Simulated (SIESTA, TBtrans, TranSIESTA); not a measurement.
# Green-function transport: two K(110) faces with their outer planes 3.2 Å apart, part 2 of 4

How does two K(110) faces with their outer planes 3.2 Å apart carry current as the voltage rises? The current runs along the third cell vector; the first and last atoms are layers of the leads.

SIESTA 5.4.2, TranSIESTA 5.4.2 and TBtrans 5.4.2; PBE, numerical atomic orbitals (DZP), PseudoDojo norm-conserving files converted to PSML; Green functions with half-infinite leads (the session's first sound run).

So far. Step 2 (The electrode): SIESTA lists orbital radii in bohr. The longest on the lead's atoms, 10.01 bohr, is 5.30 Å, so two such orbitals overlap up to 10.60 Å; the nearest atoms of layers two apart are 11.51 Å apart. The projectors of the pseudopotentials let the Hamiltonian reach a little farther than the overlap. Step 3 (The junction at zero bias): The open region is not held to a fixed charge; it ends 2.2e-4 electron under neutrality, which is small.

## (4) T(E) at 0 V

This step: PBE, numerical atomic orbitals (DZP), PseudoDojo norm-conserving files converted to PSML; open system by non-equilibrium Green functions (TBtrans 5.4.2).

With the Hamiltonian fixed, the transmission follows on an energy grid along the real axis; no further self-consistency is needed.

TBT.fdf

```
TS.Voltage 0 eV
%block TBT.k
  10 0 0 0.0
  0 12 0 0.0
  0 0 1 0.0
%endblock TBT.k
%block TBT.Contour.line
  from -1.02 eV to 1.02 eV
  delta 0.04 eV
  method mid-rule
%endblock TBT.Contour.line
TBT.T.Bulk true
TBT.DOS.Gf true
TBT.T.Eig 0
TBT.Elecs.Eta 0.0001 eV
%include DEV.fdf
```

Command:

```sh
OMP_NUM_THREADS=1 mpirun -n 4 tbtrans TBT.fdf > main.tbt0.out
```

Output:

```text
[set-up: chosen lines alone; mixer, timer, moment and ruler lines and repeats of a warning are left out throughout]
                           *  WELCOME TO TBtrans  *
reinit: Reading from file TBT.fdf
reinit: System Label: DEV
tbt: Number of transport k-points = 62
tbt: Electronic temperature (reference)             =  300.0000 K
tbt: No applied bias
tbt:           >> Electrodes <<
tbt: >> Left
tbt:   Chemical shift                               =    0.000000 eV
tbt:   Electronic temperature                       =  300.000000 K
tbt:   Electrode self-energy imaginary Eta          =  0.1000E-03 eV
tbt: >> Right
tbt:   Chemical shift                               =    0.000000 eV
tbt:   Electronic temperature                       =  300.000000 K
tbt:   Electrode self-energy imaginary Eta          =  0.1000E-03 eV
ts:              >> TBtrans contour <<
 Left principal cell is perfect!
 Right principal cell is perfect!
Region (4): [A]-device
  [ 3 -- 6 ]
  [ 1 -- 2 ]
  [ 3 -- 4 ]
  [ 7 -- 8 ]
  [ 5 -- 6 ]
Region (3): [TRI] device region
tbt: [memory] sum of electrode and sparse: 481.766 kB
tbt: Estimated file size of DEV.TBT.nc: 930.809 kB
[...]
Currents (ensure entire Fermi function window):
Left -> Right, V [V] / I [A]:  0.00000     V /  0.00000     A
Left -> Right, V [V] / P [W]:  0.00000     V /  0.00000     W
```

Run time: 2 s. Hardware: 4 MPI ranks of Arm Neoverse V1, shared host; peak memory 0.17 GiB.

Numbers from this step:

- transmission at the Fermi level: 0.8285
- open channels of the lead: 0.8579
- conductance: 0.8271 G₀
- conductance per area: 3.25e14 S/m²
- thermopower: -3.784 μV/K

One spin. Transmission against energy, zero at the Fermi level:

| energy (eV) | transmission |
| --- | --- |
| -1.000 | 0.442 |
| -0.960 | 0.448 |
| -0.880 | 0.464 |
| -0.840 | 0.475 |
| -0.800 | 0.486 |
| -0.720 | 0.531 |
| -0.680 | 0.546 |
| -0.640 | 0.573 |
| -0.560 | 0.595 |
| -0.520 | 0.611 |
| -0.440 | 0.634 |
| -0.400 | 0.672 |
| -0.360 | 0.681 |
| -0.280 | 0.701 |
| -0.240 | 0.716 |
| -0.200 | 0.732 |
| -0.120 | 0.760 |
| -0.080 | 0.791 |
| -0.040 | 0.811 |
| 0.000 | 0.829 |
| 0.040 | 0.844 |
| 0.080 | 0.860 |
| 0.120 | 0.868 |
| 0.200 | 0.908 |
| 0.240 | 0.916 |
| 0.280 | 0.932 |
| 0.360 | 0.963 |
| 0.400 | 0.989 |
| 0.440 | 1.00 |
| 0.520 | 1.04 |
| 0.560 | 1.05 |
| 0.600 | 1.06 |
| 0.640 | 1.03 |
| 0.680 | 1.05 |
| 0.720 | 1.01 |
| 0.800 | 1.00 |
| 0.840 | 0.998 |
| 0.880 | 0.953 |
| 0.960 | 1.13 |
| 1.000 | 1.08 |

At the mean Fermi level; k in fractions of b1, b2. Transmission by k, the first 40 of 62 rows:

| k1 | k2 | weight | t |
| --- | --- | --- | --- |
| -0.4 | 5.00e-18 | 0.01667 | 0.9776 |
| -0.3 | -4.04e-18 | 0.01667 | 0.9956 |
| -0.2 | 2.50e-18 | 0.01667 | 0.999 |
| -0.1 | 1.25e-18 | 0.01667 | 0.9995 |
| 0 | 0 | 0.008333 | 0.9995 |
| 0.5 | -1.82e-17 | 0.008333 | 1.492 |
| -0.4 | 0.08333 | 0.01667 | 0.9408 |
| -0.3 | 0.08333 | 0.01667 | 0.9878 |
| -0.2 | 0.08333 | 0.01667 | 0.9975 |
| -0.1 | 0.08333 | 0.01667 | 0.9994 |
| 0 | 0.08333 | 0.01667 | 0.9996 |
| 0.1 | 0.08333 | 0.01667 | 0.9995 |
| 0.2 | 0.08333 | 0.01667 | 0.9992 |
| 0.3 | 0.08333 | 0.01667 | 0.9976 |
| 0.4 | 0.08333 | 0.01667 | 0.9891 |
| 0.5 | 0.08333 | 0.01667 | 0.9499 |
| -0.4 | 0.1667 | 0.01667 | 3.40e-8 |
| -0.3 | 0.1667 | 0.01667 | 0.9599 |
| -0.2 | 0.1667 | 0.01667 | 0.9907 |
| -0.1 | 0.1667 | 0.01667 | 0.9978 |
| 0 | 0.1667 | 0.01667 | 0.9993 |
| 0.1 | 0.1667 | 0.01667 | 0.9994 |
| 0.2 | 0.1667 | 0.01667 | 0.9991 |
| 0.3 | 0.1667 | 0.01667 | 0.9979 |
| 0.4 | 0.1667 | 0.01667 | 0.9927 |
| 0.5 | 0.1667 | 0.01667 | 0.9688 |
| -0.4 | 0.25 | 0.01667 | 0.8595 |
| -0.3 | 0.25 | 0.01667 | 5.22e-10 |
| -0.2 | 0.25 | 0.01667 | 0.9623 |
| -0.1 | 0.25 | 0.01667 | 0.9897 |
| 0 | 0.25 | 0.01667 | 0.9967 |
| 0.1 | 0.25 | 0.01667 | 0.9984 |
| 0.2 | 0.25 | 0.01667 | 0.9984 |
| 0.3 | 0.25 | 0.01667 | 0.9971 |
| 0.4 | 0.25 | 0.01667 | 0.9923 |
| 0.5 | 0.25 | 0.01667 | 0.974 |
| -0.4 | 0.3333 | 0.01667 | 0.8723 |
| -0.3 | 0.3333 | 0.01667 | 7.91e-12 |
| -0.2 | 0.3333 | 0.01667 | 1.54e-10 |
| -0.1 | 0.3333 | 0.01667 | 0.9511 |

Mulliken DOS an atom, one spin over height of the atomic layer and energy from the Fermi level.

Ten even steps from '_' (0.170 states/eV) to '@' (0.465 states/eV), each cell a mean:
```
@@@@@@@@
%%@@@@%%
**++++**
**++++**
++++++++
++++++++
++++++++
========
========
========
--------
--------
--::::--
::::::::
::::::::
::::::::
........
........
........
________
________
________
```
Columns: height of the atomic layer (Å) from 9.33 to 20.0 (not evenly spaced); rows upwards: energy from the Fermi level (eV) from -1 to 1.

One spin. The open channels of the lead by energy, zero at the Fermi level:

| energy (eV) | open channels of the lead |
| --- | --- |
| -1.000 | 0.475 |
| -0.920 | 0.475 |
| -0.880 | 0.491 |
| -0.800 | 0.525 |
| -0.720 | 0.575 |
| -0.640 | 0.608 |
| -0.600 | 0.608 |
| -0.520 | 0.641 |
| -0.440 | 0.658 |
| -0.360 | 0.708 |
| -0.320 | 0.725 |
| -0.240 | 0.758 |
| -0.160 | 0.775 |
| -0.120 | 0.808 |
| -0.040 | 0.858 |
| 0.000 | 0.858 |
| 0.040 | 0.875 |
| 0.120 | 0.891 |
| 0.160 | 0.908 |
| 0.240 | 0.941 |
| 0.320 | 0.975 |
| 0.360 | 0.991 |
| 0.440 | 1.04 |
| 0.520 | 1.07 |
| 0.600 | 1.09 |
| 0.640 | 1.07 |
| 0.720 | 1.04 |
| 0.800 | 1.04 |
| 0.880 | 0.975 |
| 0.920 | 1.06 |
| 1.000 | 1.12 |

One spin; device region. The density of states, device by energy, zero at the Fermi level; read off at these points:

| energy (eV) | density of states, device (states/eV) |
| --- | --- |
| -1.000 | 0.722 |
| -0.960 | 0.689 |
| -0.880 | 0.697 |
| -0.840 | 0.721 |
| -0.800 | 0.734 |
| -0.720 | 0.828 |
| -0.680 | 0.897 |
| -0.640 | 0.876 |
| -0.560 | 0.993 |
| -0.520 | 0.880 |
| -0.440 | 0.875 |
| -0.400 | 0.987 |
| -0.360 | 0.968 |
| -0.280 | 0.951 |
| -0.240 | 0.976 |
| -0.200 | 0.978 |
| -0.120 | 1.07 |
| -0.080 | 1.09 |
| -0.040 | 1.15 |
| 0.000 | 1.12 |
| 0.040 | 1.13 |
| 0.080 | 1.15 |
| 0.120 | 1.11 |
| 0.200 | 1.20 |
| 0.240 | 1.16 |
| 0.280 | 1.18 |
| 0.360 | 1.32 |
| 0.400 | 1.29 |
| 0.440 | 1.29 |
| 0.520 | 1.32 |
| 0.560 | 1.29 |
| 0.640 | 1.34 |
| 0.680 | 1.46 |
| 0.720 | 1.36 |
| 0.800 | 1.47 |
| 0.840 | 1.34 |
| 0.880 | 1.20 |
| 0.920 | 3.03 |
| 0.960 | 1.64 |
| 1.000 | 1.60 |

The conductance is 0.827 G0. By hand: With G0 = 2e²/h = 77.48 µS, G = 0.827 × 77.48 µS = 64.1 µS, a resistance of 15.6 kΩ a cell. Mott's formula S = −(π²k²T/3e) d ln T/dE has the factor 7.33 µV/K × eV at 300 K; T(−0.05 eV) = 0.8062 and T(+0.05 eV) = 0.8482 give a slope of 0.507 per eV and S ≈ -3.72 µV/K, against -3.78 from the full integral. Per area that is a resistance of 0.00308 Ω µm², or 0.122 fΩ m² once the contact resistance of the lead's 0.8613 channels (thermal mean) is taken off.

## (5) The open system under bias, bias -0.3 V

This step: PBE, numerical atomic orbitals (DZP), PseudoDojo norm-conserving files converted to PSML; open system by non-equilibrium Green functions (TranSIESTA 5.4.2).

The lower lead's level is set to -0.15 eV and the upper one's to +0.15 eV. The run starts from the density of the voltage before, since a large jump in bias often fails to converge.

DEV.fdf

```
SystemLabel DEV
NumberOfAtoms 8
NumberOfSpecies 1
%block ChemicalSpeciesLabel
  1 19 K
%endblock ChemicalSpeciesLabel
LatticeConstant 1.0 Ang
%block LatticeVectors
  5.280000 0.000000 0.000000
  2.640000 3.733524 0.000000
  0.000000 0.000000 29.334667
%endblock LatticeVectors
AtomicCoordinatesFormat Ang
%block AtomicCoordinatesAndAtomicSpecies
  0.000000 0.000000 1.866762 1
  2.640000 0.000000 5.600286 1
  0.000000 0.000000 9.333810 1
  2.640000 0.000000 13.067333 1
  0.000000 0.000000 16.267333 1
  2.640000 0.000000 20.000857 1
  0.000000 0.000000 23.734381 1
  2.640000 0.000000 27.467905 1
%endblock AtomicCoordinatesAndAtomicSpecies
XC.Functional GGA
XC.Authors PBE
PAO.BasisSize DZP
PAO.EnergyShift 0.01 Ry
PAO.SplitNorm 0.15
Mesh.Cutoff 300 Ry
ElectronicTemperature 300 K
Spin non-polarized
MaxSCFIterations 120
SCF.MustConverge true
SCF.DM.Tolerance 0.002
SCF.H.Tolerance 0.03 eV
TS.SCF.DM.Tolerance 0.0001
TS.SCF.H.Tolerance 3.675e-04 Ry
SCF.Mixer.Method Pulay
SCF.Mixer.Weight 0.05
SCF.Mixer.History 4
WriteMullikenPop 1
%block kgrid.MonkhorstPack
  6 0 0 0.0
  0 6 0 0.0
  0 0 2 0.0
%endblock kgrid.MonkhorstPack
%block TS.Elecs
  Left
  Right
%endblock TS.Elecs
%block TS.Elec.Left
  HS ELEC.TSHS
  DM-init bulk
  chemical-potential Left
  semi-inf-direction -A3
  electrode-position 1
  bulk true
  Eta 0.0001 eV
  Out-of-core true
  tbt.Out-of-core false
%endblock TS.Elec.Left
%block TS.Elec.Right
  HS ELEC.TSHS
  DM-init bulk
  chemical-potential Right
  semi-inf-direction +A3
  electrode-position end -1
  bulk true
  Eta 0.0001 eV
  Out-of-core true
  tbt.Out-of-core false
%endblock TS.Elec.Right
%block TS.ChemPots
  Left
  Right
%endblock TS.ChemPots
%block TS.ChemPot.Left
  mu V/2
  contour.eq
    begin
      C-Left
      T-Left
    end
%endblock TS.ChemPot.Left
%block TS.Contour.C-Left
  part circle
  from -60.0 eV + V/2 to -10 kT + V/2
  points 40
  method g-legendre
%endblock TS.Contour.C-Left
%block TS.Contour.T-Left
  part tail
  from prev to inf
  points 10
  method g-fermi
%endblock TS.Contour.T-Left
%block TS.ChemPot.Right
  mu -V/2
  contour.eq
    begin
      C-Right
      T-Right
    end
%endblock TS.ChemPot.Right
%block TS.Contour.C-Right
  part circle
  from -60.0 eV - V/2 to -10 kT - V/2
  points 40
  method g-legendre
%endblock TS.Contour.C-Right
%block TS.Contour.T-Right
  part tail
  from prev to inf
  points 10
  method g-fermi
%endblock TS.Contour.T-Right
TS.Elecs.Neglect.Principal true
TS.Contours.Eq.Pole 2.5 eV
%block TS.Contours.nEq
  neq
%endblock TS.Contours.nEq
%block TS.Contour.nEq.neq
  part line
  from -|V|/2 - 5 kT to |V|/2 + 5 kT
  delta 0.02 eV
  method mid-rule
%endblock TS.Contour.nEq.neq
Diag.ParallelOverK true
SaveElectrostaticPotential true
DM.UseSaveDM true
SolutionMethod transiesta
TS.Voltage -0.3 eV
TS.SCF.dQ.Converge false
TS.Contours.nEq.Eta 0.005 eV
```

Command:

```sh
OMP_NUM_THREADS=1 mpirun -n 4 siesta DEV.fdf > main.scf-0.3.out
```

Output:

```text
[set-up: chosen lines alone; mixer, timer, moment and ruler lines and repeats of a warning are left out throughout]
                           *  WELCOME TO SIESTA  *
reinit: Reading from file DEV.fdf
reinit: System Label: DEV
Semicore shell(s) with  8 electrons included in the valence for K
# WARNING: This information might be incomplete!
siesta: System type = bulk
initatomlists: Number of atoms, orbitals, and projectors:      8    72   144
redata: Spin configuration                          = none
redata: Mesh Cutoff                                 =   300.0000 Ry
redata: Max. number of SCF Iter                     =      120
Total number of electrons:    72.000000
siesta: k-grid: Number of k-points = 46
Electrode: Left has very few k-points in the semi-infinite direction, at least 20 is recommended.
ts: Voltage                                         =   -0.3000 Volts
ts: Electronic temperature                          =  300.000000 K
ts: Solution method                                 =    BTD
ts:           >> Electrodes <<
ts: >> Left
ts:   Semi-infinite direction for electrode         = negative wrt. E3
ts:   Chemical shift                                =   -0.150000 eV
ts:   Electronic temperature                        =  300.000000 K
ts:   Bulk H, S in electrode region                 =    T
ts: >> Right
ts:   Semi-infinite direction for electrode         = positive wrt. E3
ts:   Chemical shift                                =    0.150000 eV
ts:   Electronic temperature                        =  300.000000 K
ts:   Bulk H, S in electrode region                 =    T
ts:            >> Residual contour <<
ts:    Number of poles                              =   16
ts:    Number of poles                              =   16
ts:          >> Equilibrium contour <<
ts:         >> non-Equilibrium contour <<
 Left principal cell is perfect!
 Right principal cell is perfect!
Attempting to read DM, EDM from TSDE file... Succeeded...
                     *  WELCOME TO TRANSIESTA  *
InitMesh: MESH = 50 x 48 x 324 = 777600
InitMesh: Mesh cutoff (required, used) =   300.000   337.155 Ry
[...]
transiesta: Charge distribution, target =     72.00000
Total charge                  [Q]  :     71.99996
Device                        [D]  :     35.81250
Left                          [E1] :    17.80221
Left                 / device [C1] :     0.19262
Right                         [E2] :    17.80221
Right                / device [C2] :     0.19262
Other                         [O]  :      0.19779
Excess charge                [dQ]  : -4.22750E-05
ts-q:         D        E1        C1        E2        C2         dQ
ts-q:    35.551    17.802     0.082    17.802     0.200 -0.366E+00
[...]
iscf     Eharris(eV)        E_KS(eV)     FreeEng(eV)     dDmax    Ef(eV) dHmax(eV)
ts-scf:    1    -8099.887931    -8102.819804    -8102.819804  0.052144 -2.841798  5.408844
ts-q:    36.417    17.802     0.287    17.802     0.215  0.722E+00
ts-scf:    2    -8100.542966    -8105.692844    -8105.692844  0.173409 -2.841798 10.844192
ts-q:    35.819    17.802     0.182    17.802     0.206  0.949E-02
ts-scf:    3    -8101.667604    -8104.518941    -8104.518941  0.132397 -2.841798  0.738440
ts-q:    35.861    17.802     0.177    17.802     0.200  0.395E-01
ts-scf:    4    -8104.545070    -8104.540800    -8104.540800  0.012306 -2.841798  0.526920
ts-q:    35.824    17.802     0.184    17.802     0.196  0.617E-02
ts-scf:    5    -8104.359106    -8104.458869    -8104.458869  0.007327 -2.841798  0.400777
ts-q:    35.822    17.802     0.180    17.802     0.188 -0.748E-02
ts-scf:    6    -8104.260283    -8104.363105    -8104.363105  0.006014 -2.841798  0.125724
ts-q:    35.827    17.802     0.183    17.802     0.187 -0.115E-02
ts-scf:    7    -8104.409955    -8104.385766    -8104.385766  0.001082 -2.841798  0.085889
ts-q:    35.827    17.802     0.185    17.802     0.185 -0.109E-02
ts-scf:    8    -8104.379190    -8104.382526    -8104.382526  0.000847 -2.841798  0.042861
ts-q:    35.829    17.802     0.186    17.802     0.184  0.155E-02
ts-scf:    9    -8104.397363    -8104.389647    -8104.389647  0.000718 -2.841798  0.029569
ts-q:    35.828    17.802     0.186    17.802     0.184  0.660E-03
ts-scf:   10    -8104.380415    -8104.385116    -8104.385116  0.000329 -2.841798  0.029362
ts-q:    35.830    17.802     0.186    17.802     0.183  0.149E-02
ts-scf:   11    -8104.379812    -8104.382393    -8104.382393  0.000639 -2.841798  0.023542
ts-q:    35.830    17.802     0.186    17.802     0.182  0.310E-03
ts-scf:   12    -8104.350809    -8104.366712    -8104.366712  0.000902 -2.841798  0.004134
ts-q:    35.830    17.802     0.186    17.802     0.182  0.629E-04
ts-scf:   13    -8104.363657    -8104.365202    -8104.365202  0.000129 -2.841798  0.004961
ts-q:    35.830    17.802     0.186    17.802     0.182  0.214E-03
ts-scf:   14    -8104.368220    -8104.366699    -8104.366699  0.000094 -2.841798  0.002256
SCF Convergence by DM+H criterion
max |DM_out - DM_in|         :     0.0000937000
max |H_out - H_in|      (eV) :     0.0022564573
     Q(TS) - Q(dev)          :     0.0002139757
SCF cycle converged after 14 iterations
[...]
siesta: E_KS(eV) =            -6537.1557
[...]
Max    0.199701    constrained
[...]
Max    0.199701    constrained
[...]
transiesta: Charge distribution, target =     72.00000
Total charge                  [Q]  :     72.00021
Device                        [D]  :     35.83007
Left                          [E1] :    17.80221
Left                 / device [C1] :     0.18617
Right                         [E2] :    17.80221
Right                / device [C2] :     0.18176
Other                         [O]  :      0.19779
Excess charge                [dQ]  :  2.13976E-04
[...]
siesta: Final energy (eV):
siesta:  Band Struct. =   -1484.564180
siesta:       Kinetic =    2226.189748
siesta:       Hartree =    2062.012456
siesta:         Edftu =       0.000000
siesta:       Eso     =       0.000000
siesta:    Ext. field =       0.000000
siesta:         Exch. =   -1286.584306
siesta:         Corr. =     -95.428375
siesta:     Bulk bias =       0.000000
siesta:   Exch.-corr. =   -1382.012681
siesta:  Ion-electron =   -6561.743657
siesta:       Ion-ion =   -2881.601613
siesta:       Ekinion =       0.000000
siesta: D3 dispersion =       0.000000
siesta:         Total =   -6537.155746
ts:         E-dN  =      -3.285653
ts:     Band Stru =    -742.898706
ts:       Kinetic =    1113.580402
ts:      Ion-elec =   -7016.345264
ts:         Total =   -8104.366699
siesta:         Fermi =      -2.841798
siesta: Atomic forces (eV/Ang):
siesta:      1    0.000374    0.000225    0.002267
siesta:      2    0.007161    0.016872   -0.081112
siesta:      3   -0.000647    0.000817    0.064836
siesta:      4    0.000093   -0.000443   -0.199701
siesta:      5   -0.000073   -0.000698    0.193449
siesta:      6    0.000292   -0.000172    0.127193
siesta:      7   -0.006074   -0.014660   -0.107107
siesta:      8   -0.001125   -0.001942    0.010275
siesta: ----------------------------------------
siesta:    Tot   -0.000000   -0.000001    0.010099
[...]
WARNING: BASIS_ENTHALPY and BASIS_HARRIS_ENTHALPY files are deprecated. They will be removed in future releases.
[...]
Mulliken Atomic Populations:
Atom #   charge [q] valence [e]  Species
     1     0.000370    8.999630  K
     2     0.005437    8.994563  K
     3    -0.002894    9.002894  K
     4    -0.005336    9.005336  K
     5     0.003053    8.996947  K
     6    -0.008860    9.008860  K
     7     0.008248    8.991752  K
     8    -0.000232    9.000232  K
--------------------
 Total    -0.000214
[...]
Job completed
Job completed
```

The job ended after 15 s (4 MPI ranks; peak memory 0.92 GiB).

This step gave:

| Quantity | Value |
| --- | --- |
| excess charge of the open region | 2.14e-4 e |

Electrostatic, planar mean. The potential energy less that at 0 V, bias -0.3 V by z:

| z (Å) | potential energy less that at 0 V, bias -0.3 V (eV) |
| --- | --- |
| 0 | -0.150 |
| 1 | -0.155 |
| 2 | -0.160 |
| 3 | -0.165 |
| 4 | -0.169 |
| 5 | -0.173 |
| 6 | -0.170 |
| 7 | -0.148 |
| 8 | -0.113 |
| 9 | -0.0889 |
| 10 | -0.0791 |
| 11 | -0.0782 |
| 12 | -0.0824 |
| 13 | -0.0926 |
| 14 | -0.108 |
| 15 | -0.123 |
| 16 | -0.128 |
| 17 | -0.119 |
| 18 | -0.102 |
| 19 | -0.0862 |
| 20 | -0.0610 |
| 21 | -0.00478 |
| 22 | 0.0810 |
| 23 | 0.156 |
| 24 | 0.177 |
| 25 | 0.174 |
| 26 | 0.169 |
| 27 | 0.163 |
| 28 | 0.158 |
| 29 | 0.153 |

The open region is not held to a fixed charge; it ends 2.1e-4 electron over neutrality, which is small. Over a third of the bias falls in the electrode layers or within 2 Å of them; a longer scattering region was not tried.

(Continued in part 3 of 4.)

[Logs are printed without paths, hosts, clocks, repeated set-up lines and the standing remarks that a program may print on its own settings, such as how far it seeks lower states.]

[Hosts, paths, dates, database ids (printed as entryN), source tags and the programs' standing remarks are cut or masked in the printed files.]

[The hand estimate by Mott's formula is printed only where it lies within 25 % of the full integral.]
